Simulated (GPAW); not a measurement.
Records of electronic-structure calculations.

```json
{"subject": "Screening of a field by a 7-layer slab of Rh(111)", "lattice_ang": [[2.687, 0.0, 0.0], [1.3435, 2.327, 0.0], [0.0, 0.0, 29.1636]], "atoms": [["Rh", 0.0, 0.0, 0.2743], ["Rh", 0.3333, 0.3333, 0.3495], ["Rh", 0.6667, 0.6667, 0.4248], ["Rh", 1.0, 0.0, 0.5017], ["Rh", 0.3333, 0.3333, 0.5784], ["Rh", 0.6667, 0.6667, 0.6545], ["Rh", 1.0, 1.0, 0.7295]], "method": "GPAW, PAW setups; slab in vacuum (and 2 further levels or steps)", "program": "GPAW 26.7.0", "settings_of_one_run": "mode pw, cutoff 400 eV, PBE, k mesh (13, 13), fermi-dirac smearing, smearing width 0.1 eV, nbands 160, dipole on, probe 5.8 Å", "cost": "10 runs, 2.9 h in all on 1 thread of Intel Xeon 6975P-C (Granite Rapids), shared host (the runs of this entry)", "notes": "The in-plane lattice was kept as typed, which isn’t the functional’s own and leaves some strain; spin-orbit coupling and temperature are left out.", "results": {"work_function_both_faces": "5.15 eV", "dipole_along_the_normal": "-4.6e-4 e Å, near the numerical noise", "induced_dipole_per_field": "0.574 e Å per V/Å", "out_of_plane_polarisability_per_area_alpha_eps_0_a": "16.6 Å"}}
```

[Logs are printed without paths, hosts, clocks, repeated set-up lines and the standing remarks that a program may print on its own settings, such as how far it seeks lower states.]

[Hosts, paths, dates, database ids (printed as entryN), source tags and the programs' standing remarks are cut or masked in the printed files.]
